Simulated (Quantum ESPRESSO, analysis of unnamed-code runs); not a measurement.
Records of electronic-structure calculations. Some values are withheld and marked by numbers in brackets.

## Vibrations at Mg_Al-H in AlP (F-43m) from displaced atoms (Quantum ESPRESSO)

The cell holds 65 atoms: 31 Al, 32 P, 1 Mg and 1 H. Its edges and angles: a = 11.011 Å, b = 11.011 Å, c = 11.011 Å, α = 90.0°, β = 90.0°, γ = 90.0°. It derives from AlP. Nearest the centre at fractional (0.375, 0.375, 0.375): P8 at 0.32 Å, H65 at 1.74 Å, Al19 at 2.51 Å, Al12 at 2.51 Å, Al34 at 2.52 Å, Mg57 at 2.54 Å, P5 at 3.91 Å, P6 at 3.91 Å.

* method: Quantum ESPRESSO plane-wave DFT, PBE, GBRV 1.5 PBE potentials; relaxation of all atoms of a defect supercell at fixed charge in a uniform background (and 2 further levels or steps)
* program: Quantum ESPRESSO 7.5 and analysis of the unnamed code runs 0.2.0
* settings of one run: cutoff 612.256 eV, 140 bands, valence Mg: 10.0, Al: 3.0, P: 5.0, H: 1.0 e, potential kinds Mg: us, Al: us, P: us, H: us
* cost: 31 runs, 57 min in all on 4 MPI ranks of Arm Neoverse V1, shared host (the runs of this entry)
* notes: The program’s warnings: negative rho. Limits: harmonic modes at zero temperature, one cell at the zone centre, and PBE’s own bond lengths, which move frequencies by a few per cent; hydrogen in a bridge or a short hydrogen bond is strongly anharmonic, and modes on the outer displaced atoms depend on the cut.
* atoms displaced: 5
* highest modes: [1]
* highest mode lies on: H65, share 0.97

Fill in the bracketed values.

[1] highest modes (MgAl31P32H (Mg_Al-H)): 2316, 427 (2 modes), 359, 357 cm⁻¹. The highest mode lies at 2316 cm⁻¹, with a share of 0.97 on H65.

[Hosts, paths, dates, database ids (printed as entryN), source tags and the programs' standing remarks are cut or masked in the printed files.]
